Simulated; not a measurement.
# S on W(110): change of the work function

How does S on the hollow site change the work function of W(110) as the layer fills?

Main program and level: unnamed code; plane-wave DFT, PBE, built-in PAW.

Most raw output is cut from this account.

### Step 1. Set-up

The cell holds 4 atoms: 4 W. Its edges and angles: a = 2.737 Å, b = 2.737 Å, c = 24.703 Å, α = 90.0°, β = 90.0°, γ = 70.5°. Vacuum lies along c.

### Step 2. The clean slab

The bare slab comes first, as the zero from which every change is counted. The two lowest layers are held at bulk places and the upper ones relax. The dipole correction removes the false field that a one-sided slab makes across the periodic vacuum, so each face gets a flat vacuum level of its own.

Input file input.yaml:

```yaml
crystal:
  lattice:
    - [2.2344574285, -1.58, 0.0]
    - [2.2344574285, 1.58, 0.0]
    - [0.0, 0.0, 24.7033722856]
  atoms:
    - { symbol: W, position: [0.0, 0.0, 0.3643227287] }
    - { symbol: W, position: [0.5, 0.5, 0.4547742429] }
    - { symbol: W, position: [0.0, 0.0, 0.5452257571] }
    - { symbol: W, position: [0.5, 0.5, 0.6356772713] }
kpoints:
  mp_grid: { grid: [12, 12, 1] }
hamiltonian:
  xc: pbe
scf:
  occupations: { method: fermi_dirac, width: 0.1 }
  convergence: { dr2_threshold: 1.0e-08 }
efield:
  axis: 3
  dipole_correction: true
  ramp_position: 0.97
  ramp_width: 0.06
relax:
  f_tol: 0.02
  max_steps: 60
  constraints: [{ sites: [0, 1] }]
output:
  write_potential: true
  write_density: true
  volumetric_format: npy
```

Launch:

```console
dft run input.yaml --threads 4 --pin off --max-ram 16384MiB --backend cpu --events-out ev --progress --plain --runs-dir out
```

Elapsed: 29 s, on 4 threads of Arm Neoverse V1, shared host; peak memory 0.58 GiB; 1.9 min of CPU time.

Relaxation path:

```tsv
step	energy less that of the first step (eV)	largest force component (eV/Å)
1	0.0000	0.6535
2	0.0440	1.3654
3	-0.0126	0.0900
4	-0.0130	0.0113
```

Relaxation step 2 was tried and not accepted.

Forces are held to the 4 operations that the run works with; a distortion that breaks them can't arise in this run.

The atoms that moved most (Å):

```tsv
atom	dx	dy	dz	length
W3	0.000	0.000	0.038	0.038
```

This step gave:

| Property | Result |
| --- | --- |
| energy at zero smearing | -41536.4168 eV |
| work function, upper face | 4.845 eV |
| work function, lower face | 4.899 eV |
| dipole along the normal | 0.002118 e·Å |
| step between the vacuum levels | -0.05428 eV |

Running mean over 2.234 Å of the planar mean; the ramp of the sawtooth is left out. The electron's electrostatic potential energy less the Fermi level by z:

z (Å), electron's electrostatic potential energy less the Fermi level (eV) and a bar from the least value:
```
      3.5        4.9 ##############################
      4.0        4.9 ##############################
      4.5        4.9 ##############################
      5.0        4.9 ##############################
      5.5        4.9 ##############################
      6.0        4.8 ##############################
      6.5        4.4 #############################
      7.0        3.3 ###########################
      7.5       -0.1 ######################
      8.0       -5.8 ############
      8.5      -10.5 ####
      9.0      -12.2 #
      9.5      -12.5 #
     10.0      -12.6 #
     10.5      -12.7 #
     11.0      -12.7 #
     11.5      -12.7 #
     12.0      -12.5 #
     12.5      -12.4 #
     13.0      -12.6 #
     13.5      -12.8 
     14.0      -13.0 
     14.5      -13.1 
     15.0      -12.9 
     15.5      -12.5 #
     16.0      -11.5 ###
     16.5       -8.0 #########
     17.0       -2.3 ##################
     17.5        2.2 ##########################
     18.0        4.1 #############################
     18.5        4.6 ##############################
     19.0        4.8 ##############################
     19.5        4.8 ##############################
     20.0        4.8 ##############################
     20.5        4.8 ##############################
     21.0        4.8 ##############################
     21.5        4.8 ##############################
```

The relaxation took 4 steps and lowered the energy by 0.013 eV; the largest force on the free atoms ends at 0.011 eV/Å.

The work function of the upper face is 4.84 eV.

### Step 3. Adsorbate added, k-mesh 4×4×1, coverage 0.111 ML

System of this step: W36S (S/W(110)). The cell holds 37 atoms: 36 W and 1 S. Cell: a = 8.210 Å, b = 8.210 Å, c = 26.991 Å, α = 90.0°, β = 90.0°, γ = 70.5°. Vacuum lies along c.

The clean slab as it ended is repeated in the plane and the adsorbate is set on one face; the cell's size fixes the coverage, and the k-mesh shrinks with it to keep the sampling density about even. Adsorbate and upper layers relax, since the dipole depends on the height.

Input file input.yaml:

```yaml
crystal:
  lattice:
    - [6.7033722855, -4.74, 0.0]
    - [6.7033722855, 4.74, 0.0]
    - [0.0, 0.0, 26.9912048684]
  atoms:
    - { symbol: W, position: [0.0, 0.0, 0.3334419506] }
    - { symbol: W, position: [0.1666666667, 0.1666666667, 0.4162265999] }
    - { symbol: W, position: [0.0, 0.0, 0.5004145891] }
    - { symbol: W, position: [0.1666666667, 0.1666666667, 0.5816324857] }
    - { symbol: W, position: [0.0, 0.3333333333, 0.3334419506] }
    - { symbol: W, position: [0.1666666667, 0.5, 0.4162265999] }
    - { symbol: W, position: [0.0, 0.3333333333, 0.5004145891] }
    - { symbol: W, position: [0.1666666667, 0.5, 0.5816324857] }
[... 25 atom lines left out ...]
    - { symbol: W, position: [0.8333333333, 0.8333333333, 0.4162265999] }
    - { symbol: W, position: [0.6666666667, 0.6666666667, 0.5004145891] }
    - { symbol: W, position: [0.8333333333, 0.8333333333, 0.5816324857] }
    - { symbol: S, position: [0.28, 0.28, 0.6665580494] }
kpoints:
  mp_grid: { grid: [4, 4, 1] }
hamiltonian:
  xc: pbe
scf:
  occupations: { method: fermi_dirac, width: 0.1 }
  convergence: { dr2_threshold: 1.0e-08 }
efield:
  axis: 3
  dipole_correction: true
  ramp_position: 0.97
  ramp_width: 0.06
relax:
  f_tol: 0.02
  max_steps: 60
  constraints:
    - { sites: [0, 1, 4, 5, 8, 9, 12, 13, 16, 17, 20, 21, 24, 25, 28, 29, 32, 33] }
output:
  write_potential: true
  write_density: true
  volumetric_format: npy
```

The job ended after 24 min (4 threads; peak memory 9.5 GiB; 1.6 h of CPU time).

The steps of the relaxation:

```tsv
step	energy less that of the first step (eV)	largest force component (eV/Å)
1	0.0000	3.6649
2	-0.8806	2.5408
3	-1.2273	0.4938
4	-1.3251	0.2711
5	-1.3555	0.1306
6	-1.3719	0.0815
7	-1.3763	0.0529
8	-1.3768	0.0108
```

Forces are held to the 2 operations that the run works with; a distortion that breaks them can't arise in this run.

The atoms that moved most (Å):

```tsv
atom	dx	dy	dz	length
S37	0.703	0.000	-0.557	0.897
W8	0.001	0.090	0.005	0.090
W16	0.001	-0.090	0.005	0.090
W4	0.026	0.000	0.063	0.068
W20	-0.024	0.000	0.062	0.066
W11	0.000	0.019	-0.035	0.039
W27	0.000	-0.019	-0.035	0.039
W36	0.001	0.000	-0.039	0.039
```

Final coordinates:

```cif
data_structure
_symmetry_space_group_name_H-M 'P 1'
_symmetry_Int_Tables_number 1
_cell_length_a 8.2099
_cell_length_b 8.2099
_cell_length_c 26.9912
_cell_angle_alpha 90.000
_cell_angle_beta 90.000
_cell_angle_gamma 70.529
_cell_volume 1715.24
loop_
_atom_site_label
_atom_site_type_symbol
_atom_site_fract_x
_atom_site_fract_y
_atom_site_fract_z
_atom_site_occupancy
W1 W 0.00000 0.00000 0.33344 1
W2 W 0.16667 0.16667 0.41623 1
W3 W 0.00159 0.00159 0.50050 1
W4 W 0.16859 0.16859 0.58397 1
W5 W 0.00000 0.33333 0.33344 1
W6 W 0.16667 0.50000 0.41623 1
W7 W 0.00055 0.33446 0.50082 1
W8 W 0.15730 0.50953 0.58182 1
W9 W 0.00000 0.66667 0.33344 1
W10 W 0.16667 0.83333 0.41623 1
W11 W 0.99802 0.66867 0.49913 1
W12 W 0.16744 0.83721 0.58128 1
W13 W 0.33333 0.00000 0.33344 1
W14 W 0.50000 0.16667 0.41623 1
W15 W 0.33446 0.00055 0.50082 1
W16 W 0.50953 0.15730 0.58182 1
W17 W 0.33333 0.33333 0.33344 1
W18 W 0.50000 0.50000 0.41623 1
W19 W 0.33334 0.33334 0.50058 1
W20 W 0.49822 0.49822 0.58392 1
W21 W 0.33333 0.66667 0.33344 1
W22 W 0.50000 0.83333 0.41623 1
W23 W 0.33224 0.66617 0.50083 1
W24 W 0.49930 0.82959 0.58127 1
W25 W 0.66667 0.00000 0.33344 1
W26 W 0.83333 0.16667 0.41623 1
W27 W 0.66867 0.99802 0.49913 1
W28 W 0.83721 0.16744 0.58128 1
W29 W 0.66667 0.33333 0.33344 1
W30 W 0.83333 0.50000 0.41623 1
W31 W 0.66617 0.33224 0.50083 1
W32 W 0.82959 0.49930 0.58127 1
W33 W 0.66667 0.66667 0.33344 1
W34 W 0.83333 0.83333 0.41623 1
W35 W 0.66512 0.66512 0.50051 1
W36 W 0.83339 0.83339 0.58018 1
S37 S 0.33242 0.33242 0.64593 1
```

This step gave:

* energy at zero smearing: -374732.9393 eV
* work function, upper face: 4.822 eV
* work function, lower face: 4.903 eV
* dipole along the normal: 0.02829 e·Å
* step between the vacuum levels: -0.08056 eV

Running mean over 2.234 Å of the planar mean; the ramp of the sawtooth is left out. The electron's electrostatic potential energy less the Fermi level by z:

```tsv
z (Å)	electron's electrostatic potential energy less the Fermi level (eV)
4	4.90
5	4.89
6	4.76
7	3.28
8	-5.76
9	-12.2
10	-12.6
11	-12.7
12	-12.5
13	-12.6
14	-12.9
15	-12.8
16	-11.8
17	-3.28
18	3.15
19	4.53
20	4.81
21	4.82
22	4.82
23	4.82
```

The relaxation took 8 steps and lowered the energy by 1.4 eV; the largest force on the free atoms ends at 0.011 eV/Å.

The covered face has 4.82 eV, -0.02 eV against the clean one; the bare back face has moved by +0.00 eV, a measure of how thin the slab is.

### Step 4. Adsorbate added, k-mesh 6×6×1, coverage 0.25 ML

System of this step: W16S (S/W(110)). The cell holds 17 atoms: 16 W and 1 S. Cell: a = 5.473 Å, b = 5.473 Å, c = 26.991 Å, α = 90.0°, β = 90.0°, γ = 70.5°. Vacuum lies along c.

Another coverage, to see how the dipoles act on each other as their distance changes.

Input file input.yaml:

```yaml
crystal:
  lattice:
    - [4.468914857, -3.16, 0.0]
    - [4.468914857, 3.16, 0.0]
    - [0.0, 0.0, 26.9912048684]
  atoms:
    - { symbol: W, position: [0.0, 0.0, 0.3334419506] }
    - { symbol: W, position: [0.25, 0.25, 0.4162265999] }
    - { symbol: W, position: [0.0, 0.0, 0.5004145891] }
    - { symbol: W, position: [0.25, 0.25, 0.5816324857] }
    - { symbol: W, position: [0.0, 0.5, 0.3334419506] }
    - { symbol: W, position: [0.25, 0.75, 0.4162265999] }
    - { symbol: W, position: [0.0, 0.5, 0.5004145891] }
    - { symbol: W, position: [0.25, 0.75, 0.5816324857] }
    - { symbol: W, position: [0.5, 0.0, 0.3334419506] }
    - { symbol: W, position: [0.75, 0.25, 0.4162265999] }
    - { symbol: W, position: [0.5, 0.0, 0.5004145891] }
    - { symbol: W, position: [0.75, 0.25, 0.5816324857] }
    - { symbol: W, position: [0.5, 0.5, 0.3334419506] }
    - { symbol: W, position: [0.75, 0.75, 0.4162265999] }
    - { symbol: W, position: [0.5, 0.5, 0.5004145891] }
    - { symbol: W, position: [0.75, 0.75, 0.5816324857] }
    - { symbol: S, position: [0.42, 0.42, 0.6665580494] }
kpoints:
  mp_grid: { grid: [6, 6, 1] }
hamiltonian:
  xc: pbe
scf:
  occupations: { method: fermi_dirac, width: 0.1 }
  convergence: { dr2_threshold: 1.0e-08 }
efield:
  axis: 3
  dipole_correction: true
  ramp_position: 0.97
  ramp_width: 0.06
relax:
  f_tol: 0.02
  max_steps: 60
  constraints: [{ sites: [0, 1, 4, 5, 8, 9, 12, 13] }]
output:
  dos: { projected: true, e_range: [-8, 4] }
  write_potential: true
  write_density: true
  volumetric_format: npy
  elf: true
```

It took 6.6 min on 4 threads; peak memory 2.9 GiB; 25 min of CPU time.

The steps of the relaxation:

```tsv
step	energy less that of the first step (eV)	largest force component (eV/Å)
1	0.0000	3.7639
2	-0.8551	2.7485
3	-1.2776	0.8875
4	-1.3988	0.4349
5	-1.4495	0.1190
6	-1.4613	0.1236
7	-1.4665	0.0692
8	-1.4671	0.0095
```

Forces are held to the 2 operations that the run works with; a distortion that breaks them can't arise in this run.

The atoms that moved most (Å):

```tsv
atom	dx	dy	dz	length
S17	0.709	0.000	-0.572	0.911
W8	0.000	0.087	0.005	0.088
W12	0.000	-0.087	0.005	0.088
W3	0.000	0.000	-0.051	0.051
W4	0.012	0.000	0.032	0.034
W16	-0.011	0.000	0.031	0.033
W7	0.000	0.000	0.022	0.022
W11	0.000	0.000	0.022	0.022
```

Final coordinates:

```
W S
1.0
     4.46891   -3.16000    0.00000
     4.46891    3.16000    0.00000
     0.00000    0.00000   26.99120
W S
16 1
Cartesian
  0.0000 0.0000 9.0000
  2.2345 0.0000 11.2345
  0.0003 0.0000 13.4553
  2.2467 0.0000 15.7311
  2.2345 1.5800 9.0000
  4.4689 1.5800 11.2345
  2.2347 1.5801 13.5291
  4.4694 1.6675 15.7040
  2.2345 -1.5800 9.0000
  4.4689 -1.5800 11.2345
  2.2347 -1.5801 13.5291
  4.4694 -1.6675 15.7040
  4.4689 0.0000 9.0000
  6.7034 0.0000 11.2345
  4.4688 0.0000 13.5017
  6.6921 0.0000 15.7302
  4.4633 0.0000 17.4192
```

This step gave:

```yaml
energy_at_zero_smearing: -167050.9246 eV
work_function_upper_face: 4.738 eV
work_function_lower_face: 4.915 eV
dipole_along_the_normal: 0.02763 e·Å
step_between_the_vacuum_levels: -0.1770 eV
```

The density of states has structure finer than the step of the table below, so its rows give means over 0.5 eV, whole bins alone (the curve runs from -8 to 1.92 eV). Peaks (eV: height): -4.69: 30.0, -3.55: 26.4, -3.31: 27.7, -2.95: 30.4, -2.83: 26.7, -2.74: 28.1, -2.02: 33.2.

Density of states against energy, zero at the Fermi level; means over each step:

```tsv
energy (eV)	density of states (states/eV a cell)
-7.5	1.75
-7.0	2.44
-6.5	3.52
-6.0	8.52
-5.5	12.0
-5.0	14.3
-4.5	16.1
-4.0	13.4
-3.5	14.5
-3.0	22.8
-2.5	21.2
-2.0	20.7
-1.5	19.2
-1.0	12.3
-0.5	10.4
0.0	10.7
0.5	13.1
1.0	17.5
1.5	19.5
```

Projected DOS per atom over height of the atomic layer and energy from the Fermi level. Layers: W4 W4 W4 W4 S from below.

Ten even steps from '_' (0.02 states/eV) to '@' (1.78 states/eV), each cell a mean:
```
++******..
++++****..
**====**..
++::::==__
==::::--__
++::::--__
**::::++__
@@====##..
%%++**##::
********--
##%%####::
==%%%%++==
::--==--**
========++
++**++--++
::++++==@@
..====--**
..----::--
__........
__________
__________
__________
```
Columns: height of the atomic layer (Å) from 9 to 17.4 (not evenly spaced); rows upwards: energy from the Fermi level (eV) from -7.96 to 1.84.

Valence density in the ca plane at fractional y = 0.499, with atoms of W and S within 0.2 Å of it. It is the smooth field of the valence electrons, not physical close to the nuclei.

Values in e/Å³, 8 rows by 16 columns, each cell a mean:
```
3.7 1.5 0.3 0.3 1.8 3.5 0.4 0.3 0.1 0.0 0.0 0.0 0.0 0.0 0.0 0.0
0.6 0.4 0.3 0.3 0.4 0.6 0.3 0.4 0.2 0.1 0.0 0.0 0.0 0.0 0.0 0.0
1.2 0.5 0.3 0.3 0.6 1.1 0.3 0.3 0.5 0.5 0.1 0.0 0.0 0.0 0.0 0.0
4.3 2.0 0.3 0.3 2.4 4.0 0.4 0.3 0.8 0.8 0.2 0.0 0.0 0.0 0.0 0.0
3.7 1.5 0.3 0.3 1.9 3.4 0.4 0.3 0.8 0.8 0.1 0.0 0.0 0.0 0.0 0.0
0.6 0.4 0.3 0.3 0.4 0.6 0.3 0.3 0.4 0.3 0.0 0.0 0.0 0.0 0.0 0.0
1.2 0.5 0.3 0.3 0.6 1.1 0.3 0.4 0.2 0.0 0.0 0.0 0.0 0.0 0.0 0.0
4.3 2.0 0.3 0.3 2.3 4.1 0.5 0.3 0.1 0.0 0.0 0.0 0.0 0.0 0.0 0.0
```
Columns run along c (16.0 Å, from fractional 0.32 to 0.91 of the cell), rows up along a (5.5 Å). Atoms in or near the plane, at fractional coordinates: W at (0.33, 0.00), W at (0.50, 0.00), W at (0.33, 0.50), W at (0.50, 0.50), S at (0.65, 0.50).

ELF in the ca plane at fractional y = 0.499, with atoms of W and S within 0.2 Å of it. It is the smooth field of the valence electrons, not physical close to the nuclei.

Ten even steps from '0' (0.00) to '9' (0.93), each cell a mean:
```
74563443344266465344444421000000000000000000
56642443344236752343344321000000000000000000
34323443344433333443343322110000000000000000
44334443444543334443333455542100000000000000
34323443344423333443334788876310000000000000
57642443344236752343236888998631000000000000
74563443344265464343347733899741000000000000
72363454444364165244347611899741000000000000
66752443344257663343237866998631000000000000
35533443344324532443335788987520000000000000
43334443444433334444334567764210000000000000
43334443444433333443443333321000000000000000
35533443344324542343344321000000000000000000
66753443344247673343344321000000000000000000
72263454444364155344445421000000000000000000
```
Columns run along c (16.0 Å, from fractional 0.32 to 0.91 of the cell), rows up along a (5.5 Å). Atoms in or near the plane, at fractional coordinates: W at (0.33, 0.00), W at (0.50, 0.00), W at (0.33, 0.50), W at (0.50, 0.50), S at (0.65, 0.50).

Electrostatic potential energy in the ca plane at fractional y = 0.499, with atoms of W and S within 0.2 Å of it. With pseudopotentials it is smooth inside the atoms' cores, unlike the true potential.

Values in eV, 8 rows by 16 columns, each cell a mean:
```
-46 -20   4   4 -23 -44   0   4   7   9   9   9   9   9   9   9
 -5   1   2   3   0  -5   4   1   6   8   9   9   9   9   9   9
-15  -3   3   3  -5 -14   3   2  -1  -3   8   9   9   9   9   9
-53 -25   4   4 -30 -50  -1   4 -20 -25   7   9   9   9   9   9
-46 -20   4   4 -24 -43   0   4 -16 -22   7   9   9   9   9   9
 -5   1   2   3   0  -5   4   2   3   3   9   9   9   9   9   9
-15  -3   3   3  -5 -15   3   2   6   9   9   9   9   9   9   9
-53 -25   4   4 -29 -51  -2   5   8   9   9   9   9   9   9   9
```
Columns run along c (16.0 Å, from fractional 0.32 to 0.91 of the cell; values clipped at the 3rd and 97th percentile), rows up along a (5.5 Å). Atoms in or near the plane, at fractional coordinates: W at (0.33, 0.00), W at (0.50, 0.00), W at (0.33, 0.50), W at (0.50, 0.50), S at (0.65, 0.50).

The relaxation took 8 steps and lowered the energy by 1.5 eV; the largest force on the free atoms ends at 0.0095 eV/Å.

By hand: a sheet of dipoles makes a step −p/(ε₀A) in the electron's potential. With e/ε₀ = 180.95 V·Å, p = 0.02763 e·Å and A = 28.24 Å², that is −180.95 × (0.02763) / 28.24 = -0.177 eV, and the two vacuum levels of the run differ by -0.177 eV.

The covered face has 4.74 eV, -0.11 eV against the clean one; the bare back face has moved by +0.02 eV, a measure of how thin the slab is.

(Part 1 of 2 ends here.)

[Logs are printed without paths, hosts, clocks, repeated set-up lines and the standing remarks that a program may print on its own settings, such as how far it seeks lower states.]

[Hosts, paths, dates, database ids (printed as entryN), source tags and the programs' standing remarks are cut or masked in the printed files.]

[Maps of the electrostatic potential energy from the program leave out the sawtooth potential of an applied field or a dipole correction, so their vacuum need not be flat; planar profiles and work functions include it.]
